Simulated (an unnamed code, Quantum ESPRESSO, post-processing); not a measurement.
```
! title: Ballistic transmission: vacuum gap of 6.0 Å between two Au(100) faces
! method: plane-wave DFT, PBE, JTH PAW pseudopotentials (and 3 further levels or steps)
! program: Quantum ESPRESSO 7.5, the unnamed code and post-processing
! settings of one run: cutoff 45 Ry, smearing, Marzari-Vanderbilt smearing, smearing width 0.01 Ry, SCF threshold 1.00e-7 Ry, jth-pbe-2.0 potentials, 8×8×1 k-mesh, mpi ranks 4, pools 4, omp threads 1
! notes: Points with over 2.5 times the mean carry 57 % of T, so the mean leans on few points, and the mesh was not tested. The geometry is as built, not relaxed, and the leads are short. Semilocal functionals lack the image potential in a vacuum gap. Spin-orbit coupling is left out; depending on the atoms that carry the levels of interest, it can split and shift them by tenths of an eV to an eV or more.
! conductance from T at the Fermi level, a cell (G₀ = 2e²/h): 0.00414 G₀
! conductance per area: 3.69 S/μm²
! lead channels per spin: 0.89
! the same conductance by the unnamed code: 0.00429 G₀
CELL_PARAMETERS angstrom
2.94864 0.00000 0.00000
0.00000 2.94864 0.00000
0.00000 0.00000 28.93500
ATOMIC_POSITIONS crystal
Au 0.00000 0.00000 0.00000
Au 0.50000 0.50000 0.07206
Au 0.00000 0.00000 0.14412
Au 0.50000 0.50000 0.21617
Au 0.00000 0.00000 0.28823
Au 0.50000 0.50000 0.36029
Au 0.00000 0.00000 0.56765
Au 0.50000 0.50000 0.63971
Au 0.00000 0.00000 0.71177
Au 0.50000 0.50000 0.78383
Au 0.00000 0.00000 0.85588
Au 0.50000 0.50000 0.92794
```

Measured cost of this study's runs, whether or not they are used above (PBE, Au, 12 atoms), on shared hosts:

| program | run | k-mesh | cutoff | hardware | wall time |
| --- | --- | --- | --- | --- | --- |
| unnamed code | SCF and transmission | 8×8×1 | 420 eV | 4 threads of Intel Xeon 6975P-C (Granite Rapids) | 11 s |

Each time is that of one step. Some steps read the files of earlier runs, which need not all be listed here.

[Logs are printed without paths, hosts, clocks, repeated set-up lines and the standing remarks that a program may print on its own settings, such as how far it seeks lower states.]

[Hosts, paths, dates, database ids (printed as entryN), source tags and the programs' standing remarks are cut or masked in the printed files.]

[Maps of the electrostatic potential energy from the unnamed code leave out the sawtooth potential of an applied field or a dipole correction, so their vacuum need not be flat; planar profiles and work functions include it.]
